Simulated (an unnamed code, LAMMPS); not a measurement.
# Gaps and forces of Al2O3 with crystalline order left by the classical run (155 atoms) up the ladder of functionals, part 2 of 2

Aim: see how levels and forces of Al2O3 with crystalline order left by the classical run (155 atoms) change from semilocal to hybrid functionals, and at what cost.

unnamed code; Kohn-Sham DFT, PBE, PAW (set soft_2), plane waves.

The cell: 62 Al and 93 O. The quench rate of 20 K/ps far exceeds what a furnace or splat quench reaches. The starting topology of bonds comes from the classical model. Only the Γ point is sampled, in a cell whose shortest periodic width is 11 Å.

So far. Step 9 (A changed input): The fault in the input: levels asked of a truncated density matrix (support_functions.accuracy = "low" and support_functions.density_matrix.truncated = {}). The fix is to ask for no levels or populations, or keep the full density matrix. Step 10 (Another setting: basis.ecutwfc = "58.8 Ry" and …): Forces differ from the reference by 0.82 meV/Å r.m.s., 0.19 % of their size; the energy by -4.0 meV/atom.

## 12. What the reference run shows

The comparisons rest on this run, so its electronic structure is set out here.

Neighbours are counted within 2.43 Å (O-Al).

Length of the force by element and coordination:

| element | coordination | atoms | mean length of the force (eV/Å) | spread | least | most |
| --- | --- | --- | --- | --- | --- | --- |
| Al | all | 62 | 0.553 | 0.246 | 0.169 | 1.18 |
| Al | 4 | 14 | 0.445 | 0.213 | 0.169 | 0.873 |
| Al | 5 | 23 | 0.526 | 0.231 | 0.211 | 0.935 |
| Al | 6 | 25 | 0.637 | 0.247 | 0.173 | 1.18 |
| O | all | 93 | 0.781 | 0.313 | 0.149 | 1.54 |
| O | 3 | 52 | 0.824 | 0.321 | 0.149 | 1.54 |
| O | 4 | 40 | 0.737 | 0.291 | 0.201 | 1.43 |
| O | 5 | 1 | 0.303 | 0 | 0.303 | 0.303 |

Löwdin charges by element and coordination (they lack the spilled electrons, 0.039 e an atom on average):

| element | coordination | atoms | mean charge (e) | spread | least | most |
| --- | --- | --- | --- | --- | --- | --- |
| Al | all | 62 | 1.32 | 0.0355 | 1.27 | 1.40 |
| Al | 4 | 14 | 1.37 | 0.0236 | 1.32 | 1.40 |
| Al | 5 | 23 | 1.33 | 0.0157 | 1.30 | 1.37 |
| Al | 6 | 25 | 1.29 | 0.0157 | 1.27 | 1.33 |
| O | all | 93 | -0.817 | 0.0196 | -0.859 | -0.765 |
| O | 3 | 52 | -0.831 | 0.0123 | -0.859 | -0.804 |
| O | 4 | 40 | -0.800 | 0.0102 | -0.829 | -0.779 |
| O | 5 | 1 | -0.765 | 0 | -0.765 | -0.765 |

States in the cell by windows of 1 eV, zero at the Fermi level; the larger projections on atomic orbitals stand beside the total:

| from (eV) | to (eV) | total | O p | Al p | Al s |
| --- | --- | --- | --- | --- | --- |
| -18 | -10 | 0.0 | 0.0 | 0.0 | 0.0 |
| -10 | -9 | 11.7 | 8.6 | 0.8 | 2.0 |
| -9 | -8 | 61.7 | 46.0 | 5.5 | 8.4 |
| -8 | -7 | 68.6 | 52.7 | 9.1 | 4.3 |
| -7 | -6 | 77.4 | 62.7 | 9.5 | 2.6 |
| -6 | -5 | 92.0 | 79.6 | 8.4 | 1.6 |
| -5 | -4 | 108.4 | 100.0 | 5.3 | 0.7 |
| -4 | -3 | 95.7 | 91.5 | 2.1 | 0.3 |
| -3 | -2 | 42.0 | 40.7 | 0.6 | 0.1 |
| -2 | -1 | 0.5 | 0.5 | 0.0 | 0.0 |
| -1 | 1 | 0.0 | 0.0 | 0.0 | 0.0 |
| 1 | 2 | 0.3 | 0.0 | 0.0 | 0.2 |
| 2 | 3 | 1.7 | 0.0 | 0.0 | 1.0 |
| 3 | 4 | 4.1 | 0.7 | 1.2 | 1.0 |
| 4 | 5 | 22.3 | 3.2 | 8.3 | 4.8 |

The curve was stored every 0.100 eV, coarse against its broadening of 0.08 eV, so these counts are rough.

Between -22 and -18 eV lie 186 more states.

The levels nearest the highest filled one (over half full), pooled over k-points and spins:

| level less the highest filled one (eV) | occupation |
| --- | --- |
| -0.477 | 2 |
| -0.41 | 2 |
| -0.404 | 2 |
| -0.336 | 2 |
| -0.137 | 2 |
| 0 | 2 |
| 4.10 | 0 |
| 5.92 | 0 |
| 6.00 | 0 |
| 6.07 | 0 |
| 6.13 | 0 |
| 6.22 | 0 |

Valence density in the ac plane at fractional y = 0.264, with atoms of Al and O within 0.2 Å of it. It is the smooth field of the valence electrons, not physical close to the nuclei.

Ten steps, logarithmic in the rise over the least value, from '0' (0.0 e/Å³) to '9' (6.2 e/Å³), each cell a mean:
```
11344322222235898631134432222211
22332211233323566420112111222211
35554211233222333211122100122111
47886321222212333212222222221112
46876321111124676422222235553112
24443222221136998631112358985311
01111235543236898631002368996310
00000257764324565421112246774200
11000256764211221111221123332111
22100134443211000001111123432112
22111222221111100000000257764222
10134554321111100122211369985321
11357986421111112466532368874322
32358997422332124699853245543344
53235765335664324699853112223567
63112333346776423466542001123678
42111111245664311122111222212466
21112100123332111110001122111233
10011111233321011221000011111232
31000112356531012221111110124666
52100012467642111111234432136898
53223222356542222101468864236898
43345432233333455422579985223565
22356542111235787532368864212222
```
Columns run along a (11.3 Å), rows up along c (11.3 Å). Atoms in or near the plane, at fractional coordinates: Al at (0.77, 0.91), Al at (0.57, 0.11), Al at (0.75, 0.37), Al at (0.22, 0.28), Al at (0.02, 0.49), Al at (0.63, 0.72), O at (0.81, 0.50), O at (0.71, 0.06), O at (0.94, 0.12), O at (0.82, 0.73), O at (0.47, 0.75), O at (0.59, 0.41).

Electrostatic potential energy in the ac plane at fractional y = 0.264, with atoms of Al and O within 0.2 Å of it. With pseudopotentials it is smooth inside the atoms' cores, unlike the true potential.

Ten even steps from '0' (-29 eV) to '9' (12 eV), each cell a mean:
```
44578998555578201799998655689986
76789999877899757999986566568998
98789999999999889999986566568999
95127888999999999999987655689999
96237778999999657887678888789999
99988888999996001655555883027999
99999998887776102656764771006999
99999984256668878855555886459999
99999995367678999987678999999999
88999999888889999999999999999999
55689999878899999999999985369986
77568788767899999999999950018865
77563015777899999966899862149865
55672005888999888500176555799986
78998568898778777500265675589854
79999765676227777877875675589722
99997566557668888999986556799977
99997567658999999999998888999989
99998655578999999988999999999989
99999888887899987656789999999767
89999999964699975565589999997101
89999999876799975676552269997101
66788998655689976555630028999867
44567887555578412778873258899986
```
Columns run along a (11.3 Å; values clipped at the 3rd and 97th percentile), rows up along c (11.3 Å). Atoms in or near the plane, at fractional coordinates: Al at (0.77, 0.91), Al at (0.57, 0.11), Al at (0.75, 0.37), Al at (0.22, 0.28), Al at (0.02, 0.49), Al at (0.63, 0.72), O at (0.81, 0.50), O at (0.71, 0.06), O at (0.94, 0.12), O at (0.82, 0.73), O at (0.47, 0.75), O at (0.59, 0.41).

Mean Löwdin charges: Al +1.32, O -0.82 e (they miss 0.81 % of the electrons, so they add up to more than the cell's charge). The largest share in the top eV of filled states is O p (98 % of the projected weight), and in the lowest eV of empty states Al s (60 % of the projected weight).

## 13. Local order

Bonds and neighbours are counted at the geometry of the runs.

Density 3.60 g/cm³, 9.409 Å³ an atom.

Pair distribution functions g(r), in bins of 0.2 Å:

| r (Å) | total | O-O | O-Al | Al-Al |
| --- | --- | --- | --- | --- |
| 1.70 | 1.40 | 0.00 | 2.91 | 0.00 |
| 1.90 | 2.33 | 0.00 | 4.86 | 0.00 |
| 2.10 | 0.46 | 0.00 | 0.96 | 0.00 |
| 2.30 | 0.16 | 0.02 | 0.31 | 0.00 |
| 2.50 | 0.56 | 1.24 | 0.24 | 0.00 |
| 2.70 | 1.67 | 3.75 | 0.27 | 1.18 |
| 2.90 | 1.46 | 2.90 | 0.24 | 1.85 |
| 3.10 | 1.14 | 1.13 | 0.50 | 3.04 |
| 3.30 | 1.12 | 0.45 | 1.15 | 2.55 |
| 3.50 | 0.98 | 0.41 | 1.42 | 0.94 |
| 3.70 | 0.94 | 0.56 | 1.34 | 0.62 |
| 3.90 | 0.73 | 0.45 | 0.99 | 0.57 |
| 4.10 | 0.67 | 0.36 | 0.95 | 0.53 |
| 4.30 | 1.08 | 0.66 | 1.57 | 0.54 |
| 4.50 | 1.07 | 0.89 | 1.37 | 0.55 |
| 4.70 | 1.09 | 1.41 | 1.01 | 0.63 |
| 4.90 | 1.06 | 1.70 | 0.66 | 0.81 |
| 5.10 | 1.14 | 1.62 | 0.71 | 1.35 |
| 5.30 | 0.97 | 1.25 | 0.63 | 1.35 |
| 5.50 | 1.01 | 1.09 | 0.78 | 1.53 |

Bonds by pair of elements; cutoffs follow the first minimum of g(r), held within bounds set by covalent radii, and pairs that aren't listed don't count as bonded:

| pair A-B | cutoff (Å) | bonds | mean length (Å) | spread (Å) | shortest (Å) | B about A | A about B |
| --- | --- | --- | --- | --- | --- | --- | --- |
| O-Al | 2.43 | 321 | 1.90 | 0.151 | 1.7 | 3.45 | 5.18 |

How many atoms have how many bonded neighbours:

| element | mean | 3 | 4 | 5 | 6 |
| --- | --- | --- | --- | --- | --- |
| Al | 5.18 | 0 | 14 | 23 | 25 |
| O | 3.45 | 52 | 40 | 1 | 0 |

Oxygen atoms by the number of network formers (Si, P, Ge, B, Al, As, Ga) bound to them:

| network formers bound to O | O atoms | per cent |
| --- | --- | --- |
| 0 | 0 | 0 |
| 1 | 0 | 0 |
| 2 | 0 | 0 |
| 3 | 52 | 55.9 |
| 4 | 40 | 43 |
| 5 | 1 | 1.1 |

Network units: each former by its oxygen neighbours and how many of them bridge to another former:

| former | O neighbours | bridging O | atoms |
| --- | --- | --- | --- |
| Al | 4 | 4 | 14 |
| Al | 5 | 5 | 23 |
| Al | 6 | 6 | 25 |

Rings of the network by King's shortest-path rule, up to 12 atoms, one path for each pair of neighbours; H, halogens, alkali and alkaline-earth atoms are left out, and the last column divides by all other atoms, bonded or not:

| ring size (atoms) | rings | per network atom |
| --- | --- | --- |
| 4 | 83 | 0.535 |
| 6 | 228 | 1.47 |
| 8 | 133 | 0.858 |
| 10 | 2 | 0.013 |

First main peaks of g(r), for some of the pairs, lie near 2.7 Å (O-O), 1.8 Å (O-Al) and 3.2 Å (Al-Al). Counting bonds as in the table, 40 % of Al atoms have 6 and 56 % of O atoms have 3 bonded neighbours. 0 % of the oxygens bridge two formers (Al) and 0 % are non-bridging; 56 % join three; 43 % join four; 1 % join five. The commonest Al unit has 6 oxygens, 6 of them shared with other formers (25 of 62 atoms). Rings of 6 atoms are the most common (51 % of those counted); sizes run from 4 to 10.

The surroundings of Al8, which has 4 bonded neighbours where the commonest count for Al is 6, nearest first, numbered as they follow in the input and with coordinates relative to it.

| atom | x | y | z | distance (Å) | bonds | Löwdin charge (e) | Fx | Fy | Fz (eV/Å) |
| --- | --- | --- | --- | --- | --- | --- | --- | --- | --- |
| Al8 | 0.00 | 0.00 | 0.00 | 0.00 | 4 | 1.36 | 0.18 | 0.04 | -0.05 |
| O111 | 0.78 | 0.43 | 1.54 | 1.78 | 3 | -0.80 | 0.35 | -0.04 | 0.57 |
| O102 | 0.42 | 1.39 | -1.06 | 1.79 | 3 | -0.82 | 0.39 | -0.03 | -0.29 |
| O149 | 0.47 | -1.42 | -0.99 | 1.80 | 3 | -0.83 | 0.23 | -0.35 | -0.16 |
| O82 | -1.72 | -0.27 | 0.45 | 1.80 | 4 | -0.80 | -0.87 | -0.20 | 0.29 |
| O153 | 2.57 | 0.00 | -0.19 | 2.58 | 3 | -0.84 | -0.27 | 0.65 | -0.84 |
| O108 | -1.80 | 2.32 | 0.00 | 2.94 | 3 | -0.84 | -0.44 | -0.57 | -0.54 |
| Al51 | 2.30 | -1.48 | -1.10 | 2.95 | 5 | 1.34 | 0.19 | 0.00 | -0.47 |
| Al58 | 2.29 | 1.67 | -1.22 | 3.08 | 6 | 1.27 | 0.14 | -0.08 | -0.37 |
| Al16 | 0.91 | -1.17 | 2.74 | 3.12 | 6 | 1.30 | -0.22 | 0.01 | -0.34 |

The column of bonds counts only the pairs O-Al within 2.43 Å; other neighbours, such as metal atoms beside each other in a compound, aren't counted, and periodic images can show an atom twice.

## 14. Outcome

| Item | Value |
| --- | --- |
| free energy per atom | -556.8282 eV/atom |
| pressure | 5.555 GPa |
| r.m.s. force component | 0.4363 eV/Å |
| gap (highest filled to lowest empty level) | 4.098 eV |
| wall time of the 7 DFT runs | 21 min |

What this shows: In order of size, the gap is 4.00 eV (PBEsol), 4.02 eV (LDA), 4.10 eV (PBE), 4.88 eV (r2SCAN), 5.91 eV (HSE06) and 6.67 eV (PBE0). Among the changes of functional, dispersion, potentials or spin set against this reference, functional LDA moves the forces most, by 81 meV/Å r.m.s. (19 %). The gap changes by +1.81 eV with HSE06.

Between filled and empty levels lie 4.10 eV (at Γ alone); a semilocal functional tends to put such gaps too low. In a disordered cell it changes from sample to sample, and tail or defect levels can set it. Counting bonds as in the table, 40 % of Al atoms have 6 and 56 % of O atoms have 3 bonded neighbours. 0 % of the oxygens bridge two formers (Al) and 0 % are non-bridging; 56 % join three; 43 % join four; 1 % join five.

What to keep in mind: The geometry was minimised with a classical potential after classical dynamics and isn't relaxed at this level: its force components are 0.44 eV/Å r.m.s. The stress is far from hydrostatic: its diagonal is 4.3, 2.4, 10.0 GPa, compression counted positive. The pressure of 5.6 GPa belongs to a cell and atoms that aren't relaxed at this level.

Against the measurements quoted at the start:

| quantity | measured | this cell | difference | method of the measurement |
| --- | --- | --- | --- | --- |
| number of O about Al | 4.73 | 5.18 | +9.5 % | 27Al MAS NMR |

The cell differs from the measured neighbour counts by up to 9.5 %. The network comes from the model that made the cell; DFT did not move the atoms, so distances and counts test that model. Our coordination numbers hang on a cutoff, and experiments count neighbours in their own ways.

Wall times in the study that this comes from, which may hold more runs than are used here (Al2O3, 155 atoms), on shared hosts:

| program | run | level | k-mesh | cutoff | hardware | wall time |
| --- | --- | --- | --- | --- | --- | --- |
| unnamed code | SCF and DOS | PBE | 1×1×1 | 420 eV | 4 threads of Intel Xeon Platinum 8375C at 2.90GHz (Ice Lake) | 20 s |
| unnamed code | SCF and DOS | HSE06 | 1×1×1 | 420 eV | 4 threads of Intel Xeon Platinum 8375C at 2.90GHz (Ice Lake) | 8.2 min |
| unnamed code | SCF and DOS | r2SCAN | 1×1×1 | 500 eV | 4 threads of Intel Xeon Platinum 8375C at 2.90GHz (Ice Lake) | 67 s |
| unnamed code | SCF and DOS | LDA | 1×1×1 | 420 eV | 4 threads of Intel Xeon Platinum 8375C at 2.90GHz (Ice Lake) | 20 s |
| unnamed code | SCF and DOS | PBE0 | 1×1×1 | 420 eV | 4 threads of Intel Xeon Platinum 8375C at 2.90GHz (Ice Lake) | 9.6 min |
| unnamed code | SCF and DOS | PBEsol | 1×1×1 | 420 eV | 4 threads of Intel Xeon Platinum 8375C at 2.90GHz (Ice Lake) | 34 s |
| unnamed code | SCF and DOS (altered settings) | PBE | 1×1×1 | 800 eV | 4 threads of Intel Xeon Platinum 8375C at 2.90GHz (Ice Lake) | 70 s |

[Logs are printed without paths, hosts, clocks, repeated set-up lines and the standing remarks that a program may print on its own settings, such as how far it seeks lower states.]

[Hosts, paths, dates, database ids (printed as entryN), source tags and the programs' standing remarks are cut or masked in the printed files.]
